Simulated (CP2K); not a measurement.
# Inner-shell spectrum of trimethylphosphine oxide, part 2 of 2

Wanted: line positions and strengths at the P L₂,₃ edge of trimethylphosphine oxide.

CP2K 2026.2; core excitations of trimethylphosphine oxide by linear-response TDDFT with core-valence separation.

So far. Step 2 (Relaxing the start structure): The optimisation converged. Bond lengths (Å): C1–P2 1.818, P2–C3 1.818, P2–C4 1.820, P2–O5 1.491, C–H 1.098. Step 4 (GW2X correction, P L₂,₃ edge): The lowest line over the strength cut lies at 137.18 eV, against 134.00 eV (PBEh(45%), aug-cc-pVDZ).

## Step 5: Another functional, P L₂,₃ edge

Level of this step: core excitations by linear-response TDDFT with core-valence separation, all-electron GAPW, PBE0, spin-orbit coupling (CP2K).

Changed: functional from PBEh(45%) to PBE0.

File run.inp:

```
&GLOBAL
  PROJECT mol
  RUN_TYPE ENERGY
  PRINT_LEVEL LOW
  PREFERRED_DIAG_LIBRARY SCALAPACK
&END GLOBAL
&FORCE_EVAL
  &DFT
    BASIS_SET_FILE_NAME EMSL_BASIS_SETS
    POTENTIAL_FILE_NAME POTENTIAL
    AUTO_BASIS RI_XAS MEDIUM
    CHARGE 0
    &MGRID
      CUTOFF 300
      REL_CUTOFF 50
      NGRIDS 5
    &END MGRID
    &QS
      METHOD GAPW
    &END QS
    &POISSON
      PERIODIC NONE
      PSOLVER WAVELET
    &END POISSON
    &SCF
      SCF_GUESS ATOMIC
      EPS_SCF 1.0E-07
      MAX_SCF 60
    &END SCF
    &RELATIVISTIC
      METHOD ZORA
      ZORA_TYPE MP
      TRANSFORMATION ATOM
    &END RELATIVISTIC
    &XC
      &XC_FUNCTIONAL
        &HYB_GGA_XC_PBEH
        &END HYB_GGA_XC_PBEH
      &END XC_FUNCTIONAL
      &HF
        FRACTION 0.25
        &MEMORY
          MAX_MEMORY 6000
        &END MEMORY
      &END HF
    &END XC
    &XAS_TDP
      &DONOR_STATES
        DEFINE_EXCITED BY_INDEX
        ATOM_LIST 2
        STATE_TYPES 2p
        N_SEARCH 9
        LOCALIZE
      &END DONOR_STATES
      TAMM_DANCOFF T
      N_EXCITED 16
      EXCITATIONS RCS_SINGLET
      EXCITATIONS RCS_TRIPLET
      SOC
      GRID P 150 200
      &KERNEL
        RI_REGION 3
        &XC_FUNCTIONAL
          &HYB_GGA_XC_PBEH
          &END HYB_GGA_XC_PBEH
        &END XC_FUNCTIONAL
        &EXACT_EXCHANGE
          FRACTION 0.25
        &END EXACT_EXCHANGE
      &END KERNEL
    &END XAS_TDP
    &LOCALIZE
    &END LOCALIZE
  &END DFT
  &SUBSYS
    &CELL
      ABC 13 13 13
      PERIODIC NONE
    &END CELL
    &TOPOLOGY
      &CENTER_COORDINATES
      &END CENTER_COORDINATES
    &END TOPOLOGY
    &COORD
      C     1.617013    0.089360   -0.382226
      P     0.096649   -0.192892    0.573372
      C    -0.869452   -1.351267   -0.441980
      C    -0.809899    1.381705    0.476064
      O     0.338020   -0.667679    1.965857
      H     1.407248    0.444372   -1.400545
      H     2.235593    0.830548    0.140359
      H     2.178222   -0.852659   -0.436829
      H    -1.839062   -1.529465    0.040684
      H    -1.033975   -0.970614   -1.459275
      H    -0.329320   -2.305484   -0.496701
      H    -0.969330    1.704273   -0.561953
      H    -0.239669    2.153280    1.010208
      H    -1.782037    1.266522    0.972964
    &END COORD
    &KIND C
      BASIS_SET aug-cc-pVDZ
      POTENTIAL ALL
    &END KIND
    &KIND P
      BASIS_SET aug-cc-pVDZ
      POTENTIAL ALL
    &END KIND
    &KIND O
      BASIS_SET aug-cc-pVDZ
      POTENTIAL ALL
    &END KIND
    &KIND H
      BASIS_SET aug-cc-pVDZ
      POTENTIAL ALL
    &END KIND
  &END SUBSYS
&END FORCE_EVAL
```

Launch:

```
> OMP_NUM_THREADS=2 cp2k.psmp -i run.inp -o run.out
```

Numbers of over 12 decimals in the logs are rounded to 6 here.

Output:

```text
 [... SCF ...]
 Total energy:                                              -537.303550
 [...]
  # Start of calculations for donor state of type 2p for atom   2 of kind P
    The following localized MO(s) have been associated with the donor state(s)
    based on the overlap with the components of a minimal STO basis:
                                             Spin   MO index     overlap(sum)
                                                1          7          1.64981
[...]
1         9      1.000
    Calculations done:
    First singlet XAS excitation energy (eV):                130.002909
    First triplet XAS excitation energy (eV):                129.987653
    First SOC XAS excitation energy (eV):                    129.713729
  !===========================================================================!
  !     End of TDDFPT driven X-rays absorption spectroscopy calculations      !
  !===========================================================================!
 ENERGY| Total FORCE_EVAL ( QS ) energy [hartree]           -537.303550
```

Wall time 83 s (2 threads of Arm Neoverse V1, shared host); peak memory 2.1 GiB; 2.5 min of CPU time.

The lowest line over the strength cut lies at 129.71 eV, against 134.00 eV (PBEh(45%), aug-cc-pVDZ).

## Step 6: Another basis, P L₂,₃ edge

Changed: basis from aug-cc-pVDZ to aug-pc-1.

File run.inp:

```
&GLOBAL
  PROJECT mol
  RUN_TYPE ENERGY
  PRINT_LEVEL LOW
  PREFERRED_DIAG_LIBRARY SCALAPACK
&END GLOBAL
&FORCE_EVAL
  &DFT
    BASIS_SET_FILE_NAME EMSL_BASIS_SETS
    POTENTIAL_FILE_NAME POTENTIAL
    AUTO_BASIS RI_XAS MEDIUM
    CHARGE 0
    &MGRID
      CUTOFF 300
      REL_CUTOFF 50
      NGRIDS 5
    &END MGRID
    &QS
      METHOD GAPW
    &END QS
    &POISSON
      PERIODIC NONE
      PSOLVER WAVELET
    &END POISSON
    &SCF
      SCF_GUESS ATOMIC
      EPS_SCF 1.0E-07
      MAX_SCF 60
    &END SCF
    &RELATIVISTIC
      METHOD ZORA
      ZORA_TYPE MP
      TRANSFORMATION ATOM
    &END RELATIVISTIC
    &XC
      &XC_FUNCTIONAL
        &HYB_GGA_XC_PBEH
          _BETA 0.45
        &END HYB_GGA_XC_PBEH
      &END XC_FUNCTIONAL
      &HF
        FRACTION 0.45
        &MEMORY
          MAX_MEMORY 6000
        &END MEMORY
      &END HF
    &END XC
    &XAS_TDP
      &DONOR_STATES
        DEFINE_EXCITED BY_INDEX
        ATOM_LIST 2
        STATE_TYPES 2p
        N_SEARCH 9
        LOCALIZE
      &END DONOR_STATES
      TAMM_DANCOFF T
      N_EXCITED 16
      EXCITATIONS RCS_SINGLET
      EXCITATIONS RCS_TRIPLET
      SOC
      GRID P 150 200
      &KERNEL
        RI_REGION 3
        &XC_FUNCTIONAL
          &HYB_GGA_XC_PBEH
            _BETA 0.45
          &END HYB_GGA_XC_PBEH
        &END XC_FUNCTIONAL
        &EXACT_EXCHANGE
          FRACTION 0.45
        &END EXACT_EXCHANGE
      &END KERNEL
    &END XAS_TDP
    &LOCALIZE
    &END LOCALIZE
  &END DFT
  &SUBSYS
    &CELL
      ABC 13 13 13
      PERIODIC NONE
    &END CELL
    &TOPOLOGY
      &CENTER_COORDINATES
      &END CENTER_COORDINATES
    &END TOPOLOGY
    &COORD
      C     1.617013    0.089360   -0.382226
      P     0.096649   -0.192892    0.573372
      C    -0.869452   -1.351267   -0.441980
      C    -0.809899    1.381705    0.476064
      O     0.338020   -0.667679    1.965857
      H     1.407248    0.444372   -1.400545
      H     2.235593    0.830548    0.140359
      H     2.178222   -0.852659   -0.436829
      H    -1.839062   -1.529465    0.040684
      H    -1.033975   -0.970614   -1.459275
      H    -0.329320   -2.305484   -0.496701
      H    -0.969330    1.704273   -0.561953
      H    -0.239669    2.153280    1.010208
      H    -1.782037    1.266522    0.972964
    &END COORD
    &KIND C
      BASIS_SET aug-pc-1
      POTENTIAL ALL
    &END KIND
    &KIND P
      BASIS_SET aug-pc-1
      POTENTIAL ALL
    &END KIND
    &KIND O
      BASIS_SET aug-pc-1
      POTENTIAL ALL
    &END KIND
    &KIND H
      BASIS_SET aug-pc-1
      POTENTIAL ALL
    &END KIND
  &END SUBSYS
&END FORCE_EVAL
```

Output:

```text
 [... SCF ...]
 Total energy:                                              -537.322115
 [...]
  # Start of calculations for donor state of type 2p for atom   2 of kind P
    The following localized MO(s) have been associated with the donor state(s)
    based on the overlap with the components of a minimal STO basis:
                                             Spin   MO index     overlap(sum)
                                                1          7          1.49250
[...]
1         9      1.000
    Calculations done:
    First singlet XAS excitation energy (eV):                133.556704
    First triplet XAS excitation energy (eV):                133.335423
    First SOC XAS excitation energy (eV):                    133.098566
  !===========================================================================!
  !     End of TDDFPT driven X-rays absorption spectroscopy calculations      !
  !===========================================================================!
 ENERGY| Total FORCE_EVAL ( QS ) energy [hartree]           -537.322115
```

Elapsed: 89 s, on 2 threads; peak memory 2.1 GiB.

The lowest line over the strength cut lies at 133.10 eV, against 134.00 eV (PBEh(45%), aug-cc-pVDZ).

```tsv
atom	energy (eV)	states	strength, one atom
P2 (bonded to 3 C and O)	133.10	3	0.0004
	133.23	2	0.0044
	133.30	1	0.0021
	133.77	3	0.0018
```

## Step 7: A changed run, P L₂,₃ edge

In this try the input is made faulty on purpose, to show what that does.

File run.inp:

```
&GLOBAL
  PROJECT mol
  RUN_TYPE ENERGY
  PRINT_LEVEL LOW
  PREFERRED_DIAG_LIBRARY SCALAPACK
&END GLOBAL
&FORCE_EVAL
  &DFT
    BASIS_SET_FILE_NAME EMSL_BASIS_SETS
    POTENTIAL_FILE_NAME POTENTIAL
    AUTO_BASIS RI_XAS MEDIUM
    CHARGE 0
    &MGRID
      CUTOFF 300
      REL_CUTOFF 50
      NGRIDS 5
    &END MGRID
    &QS
      METHOD GAPW
    &END QS
    &POISSON
      PERIODIC NONE
      PSOLVER WAVELET
    &END POISSON
    &SCF
      SCF_GUESS ATOMIC
      EPS_SCF 1.0E-07
      MAX_SCF 60
    &END SCF
    &RELATIVISTIC
      METHOD ZORA
      ZORA_TYPE MP
      TRANSFORMATION ATOM
    &END RELATIVISTIC
    &XC
      &XC_FUNCTIONAL
        &HYB_GGA_XC_PBEH
          _BETA 0.45
        &END HYB_GGA_XC_PBEH
      &END XC_FUNCTIONAL
      &HF
        FRACTION 0.45
        &MEMORY
          MAX_MEMORY 6000
        &END MEMORY
      &END HF
    &END XC
    &XAS_TDP
      &DONOR_STATES
        DEFINE_EXCITED BY_INDEX
        ATOM_LIST 2
        STATE_TYPES 2p
        N_SEARCH 9
        LOCALIZE
      &END DONOR_STATES
      TAMM_DANCOFF T
      N_EXCITED 16
      EXCITATIONS RCS_SINGLET
      EXCITATIONS RCS_TRIPLET
      SOC
      GRID P 150 200
      &KERNEL
        RI_REGION 3
        &XC_FUNCTIONAL
          &HYB_GGA_XC_PBEH
            _BETA 0.45
          &END HYB_GGA_XC_PBEH
        &END XC_FUNCTIONAL
        &EXACT_EXCHANGE
          FRACTION 0.45
        &END EXACT_EXCHANGE
      &END KERNEL
    &END XAS_TDP
    &LOCALIZE
    &END LOCALIZE
  &END DFT
  &SUBSYS
    &CELL
      ABC 7 7 7
      PERIODIC NONE
    &END CELL
    &TOPOLOGY
      &CENTER_COORDINATES
      &END CENTER_COORDINATES
    &END TOPOLOGY
    &COORD
      C     1.617013    0.089360   -0.382226
      P     0.096649   -0.192892    0.573372
      C    -0.869452   -1.351267   -0.441980
      C    -0.809899    1.381705    0.476064
      O     0.338020   -0.667679    1.965857
      H     1.407248    0.444372   -1.400545
      H     2.235593    0.830548    0.140359
      H     2.178222   -0.852659   -0.436829
      H    -1.839062   -1.529465    0.040684
      H    -1.033975   -0.970614   -1.459275
      H    -0.329320   -2.305484   -0.496701
      H    -0.969330    1.704273   -0.561953
      H    -0.239669    2.153280    1.010208
      H    -1.782037    1.266522    0.972964
    &END COORD
    &KIND C
      BASIS_SET aug-cc-pVDZ
      POTENTIAL ALL
    &END KIND
    &KIND P
      BASIS_SET aug-cc-pVDZ
      POTENTIAL ALL
    &END KIND
    &KIND O
      BASIS_SET aug-cc-pVDZ
      POTENTIAL ALL
    &END KIND
    &KIND H
      BASIS_SET aug-cc-pVDZ
      POTENTIAL ALL
    &END KIND
  &END SUBSYS
&END FORCE_EVAL
```

Output:

```text
 [... SCF ...]
 *** WARNING in pw/ps_wavelet_methods.F:234 :: Density non-zero on the ***
 *** edges of the unit cell: wrong results in WAVELET solver           ***
 *** WARNING in pw/ps_wavelet_methods.F:234 :: Density non-zero on the ***
 *** edges of the unit cell: wrong results in WAVELET solver           ***
 *** WARNING in pw/ps_wavelet_methods.F:234 :: Density non-zero on the ***
 *** edges of the unit cell: wrong results in WAVELET solver           ***
 *** WARNING in pw/ps_wavelet_methods.F:234 :: Density non-zero on the ***
[...]
1         9      1.000
    Calculations done:
    First singlet XAS excitation energy (eV):                130.150874
    First triplet XAS excitation energy (eV):                130.150204
    First SOC XAS excitation energy (eV):                    129.874244
  !===========================================================================!
  !     End of TDDFPT driven X-rays absorption spectroscopy calculations      !
  !===========================================================================!
 ENERGY| Total FORCE_EVAL ( QS ) energy [hartree]           -537.356201
[key lines of the parts left out:]
Total energy:                                              -537.356201
```

Elapsed: 60 s, on 2 threads; peak memory 1.5 GiB.

The input has a fault: the box is far too small for the diffuse states. The lowest line over the strength cut lies at 133.85 eV, against 134.00 eV (PBEh(45%), aug-cc-pVDZ).

```tsv
atom	energy (eV)	states	strength, one atom
P2 (bonded to 3 C and O)	133.85	7	0.0003
	133.95	2	0.0022
	133.99	1	0.0009
	134.39	2	0.0009
```

## Step 8: The P L₂,₃ edge level by level

```tsv
level	exact exchange (%)	P2 (eV)
PBE0	25	131.4
PBEh(45%)	45	135.3
PBEh(45%) + GW2X	45	138.4
```

First maxima of the broadened partial spectra.

## Step 9: Results

| Item | Value |
| --- | --- |
| P L₂,₃ edge, leading lines, PBEh(45%) + GW2X | P2 138.39 eV |

What this shows: Lines are vertical, at one geometry, with no vibrational structure. GW2X ionisation energies and lines can be off by 1 to 2 eV either way, and a good line position may hide errors that cancel. Rydberg lines, and the discretised continuum above threshold, depend on the basis and the box.

[Banner, clock and machine lines of the logs are left out without a mark of their own.]

[Logs are printed without paths, hosts, clocks, repeated set-up lines and the standing remarks that a program may print on its own settings, such as how far it seeks lower states.]

[Hosts, paths, dates, database ids (printed as entryN), source tags and the programs' standing remarks are cut or masked in the printed files.]
